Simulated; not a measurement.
## Moving the knobs of a GW run on AlN (honeycomb monolayer)

A base run on AlN (honeycomb monolayer), then changed inputs.

Program: an electronic-structure code. Level of theory: G0W0 on PBE, plane waves, PAW; PAW set soft_1. Results are calculated unless marked as measured.

Report form: the programs' logs are mostly left out.

In doubt: GW ran without a cut-off Coulomb interaction for the vacuum (step 4), so the values of those runs are not to be relied on.

## 1. The structure

The cell holds 2 atoms: 1 Al and 1 N. Cell: a = 3.126 Å, b = 3.126 Å, c = 23.200 Å, α = 90.0°, β = 90.0°, γ = 120.0°. Vacuum lies along c.

Structure file:

```cif
data_structure
_symmetry_space_group_name_H-M 'P 1'
_symmetry_Int_Tables_number 1
_cell_length_a 3.1265
_cell_length_b 3.1265
_cell_length_c 23.2000
_cell_angle_alpha 90.000
_cell_angle_beta 90.000
_cell_angle_gamma 120.000
_cell_volume 196.39
loop_
_atom_site_label
_atom_site_type_symbol
_atom_site_fract_x
_atom_site_fract_y
_atom_site_fract_z
_atom_site_occupancy
Al1 Al 0.33333 0.66667 0.50000 1
N2 N 0.66667 0.33333 0.50000 1
```

The structure was relaxed with PBE. The runs that relaxed it are not among those shown. The Coulomb interaction is cut off across the vacuum.

## 2. The base run: 3×3×1 mesh, 176 empty bands, screening to 54 eV, PAW set soft_1 files

Now the one-shot GW correction: screening in the RPA, then the self-energy of the levels asked for. This step takes PAW set soft_1 files.

File input.yaml:

```yaml
crystal:
  lattice:
    - [3.1264613863, 0.0, 0.0]
    - [-1.5632306931, 2.7075949845, 0.0]
    - [0.0, 0.0, 23.2]
  atoms:
    - { symbol: Al, position: [0.3333333333, 0.6666666667, 0.5000000517] }
    - { symbol: "N", position: [0.6666666667, 0.3333333333, 0.4999999483] }
  periodic: [true, true, false]
kpoints:
  mp_grid: { grid: [3, 3, 1] }
hamiltonian:
  xc: pbe
  pseudopotentials: { kind: paw, paw: { folder: soft_1 } }
scf:
  occupations: { method: fixed }
gw:
  n_empty_bands: 176
  ecut_chi: 54.0
  qp_bands: [v2, c2]
  qp_kpoints: band_edges
  screening: { model: contour_deformation }
```

Started as:

```console
dft run input.yaml --threads 4 --pin off --max-ram 17510MiB --backend cpu --events-out ev --progress --plain --runs-dir out
```

Wall time 6.2 s (4 threads of Arm Neoverse V1, shared host); peak memory 0.8 GiB; 21 s of CPU time.

Numbers from this step:

| Quantity | Value |
| --- | --- |
| bands summed | 180 |
| plane waves in the screening matrix | 153 |
| q-points in the mesh | 9 |
| G0W0 gap on the mesh | 4.750 eV |
| k of the valence top | 0.3333, 0.3333, 0 |
| k of the conduction bottom | 0, 0, 0 |
| starting gap on the mesh | 2.882 eV |
| Z at the valence top | 0.7549 |
| Z at the conduction bottom | 0.8331 |
| least direct G0W0 gap on the computed points | 5.371 eV |

The gap on the mesh goes from 2.88 eV to 4.75 eV, a correction of +1.87 eV. Between the two edge states, bare exchange in place of the xc potential would open the gap by 7.26 eV, and correlation takes back 5.39 eV.

## 3. Variant: taller cell

The cell differs from the one that the last finished run ended in (c 23.200 → 35.200 Å).

input.yaml, the sections that differ from step 2:

```yaml
crystal:
  lattice:
    - [3.1264613863, 0.0, 0.0]
    - [-1.5632306931, 2.7075949845, 0.0]
    - [0.0, 0.0, 35.2]
  atoms:
    - { symbol: Al, position: [0.3333333333, 0.6666666667, 0.5000000341] }
    - { symbol: "N", position: [0.6666666667, 0.3333333333, 0.4999999659] }
  periodic: [true, true, false]
gw:
  n_empty_bands: 268
  ecut_chi: 54.0
  qp_bands: [v2, c2]
  qp_kpoints: band_edges
  screening: { model: contour_deformation }
# kpoints, hamiltonian, scf: as in step 2
```

Elapsed: 17 s, on 4 threads; peak memory 1.5 GiB; 62 s of CPU time.

The G0W0 gap on the mesh is 4.755 eV.

Against the base:

```
        setting  base  variant
    empty bands   176      268
cell height (Å)  23.2     35.2
```

| quantity | variant | base |
| --- | --- | --- |
| starting gap on the mesh | 2.882 | 2.882 |
| G0W0 gap on the mesh | 4.755 | 4.750 |
| least direct G0W0 gap on the computed points | 5.375 | 5.371 |
| Z at the valence top | 0.755 | 0.755 |
| Z at the conduction bottom | 0.833 | 0.833 |

## 4. Variant: repeated sheets, Coulomb interaction not cut

The cell differs from the one that the last finished run ended in (c 35.200 → 24.000 Å).

input.yaml, the sections that differ from step 3:

```yaml
crystal:
  lattice:
    - [3.1264613863, 0.0, 0.0]
    - [-1.5632306931, 2.7075949845, 0.0]
    - [0.0, 0.0, 24.0]
  atoms:
    - { symbol: Al, position: [0.3333333333, 0.6666666667, 0.50000005] }
    - { symbol: "N", position: [0.6666666667, 0.3333333333, 0.49999995] }
  periodic: [true, true, true]
gw:
  n_empty_bands: 183
  ecut_chi: 54.0
  qp_bands: [v2, c2]
  qp_kpoints: band_edges
  screening: { model: contour_deformation }
# kpoints, hamiltonian, scf: as in step 3
```

Elapsed: 6.2 s, on 4 threads; peak memory 0.84 GiB; 22 s of CPU time.

Against the base:

```csv
setting,base,variant
empty bands,176,183
cell height (Å),23.2,24.0
Coulomb cut-off,across the vacuum,none
```

| quantity | variant | base |
| --- | --- | --- |
| starting gap on the mesh | 2.882 | 2.882 |
| G0W0 gap on the mesh | 4.744 | 4.750 |
| least direct G0W0 gap on the computed points | 5.347 | 5.371 |
| Z at the valence top | 0.752 | 0.755 |
| Z at the conduction bottom | 0.830 | 0.833 |

## 5. Outcome

- base: 4.75 eV, 6.2 s
- taller cell: 4.76 eV, 17 s
- repeated sheets, Coulomb interaction not cut: 4.74 eV, 6.2 s

Taller cell: the gap moves by +0.01 eV and the time by a factor of 2.8. The variant differs from the base in empty bands and cell height together, so the change can't be laid to one of them. Repeated sheets, Coulomb interaction not cut: the gap moves by −0.01 eV; such settings are too crude to quote. The variant differs from the base in empty bands, cell height and Coulomb cut-off together, so the change can't be laid to one of them. All runs here use a coarse mesh and modest cutoffs; they test settings and are not final values. Mesh or cutoff lie under what a gap needs, so these runs test behaviour and cost; their gaps are not to be quoted. The mesh in the plane is coarse for a sheet; gap and any exciton binding can still move on denser ones.

[Paths, hosts, dates, memory and timing lines, banners, echoed tables and standing remarks are left out of the program output.]

[Logs are printed without paths, hosts, clocks, repeated set-up lines and the standing remarks that a program may print on its own settings, such as how far it seeks lower states.]

[Runs of the session that timed out or met a known fault of the program may be left out.]

[Cells called generated may have been cut or substituted from an entry of the Crystallography Open Database or the Materials Project.]

[Hosts, paths, dates, database ids (printed as entryN), source tags and the programs' standing remarks are cut or masked in the printed files.]
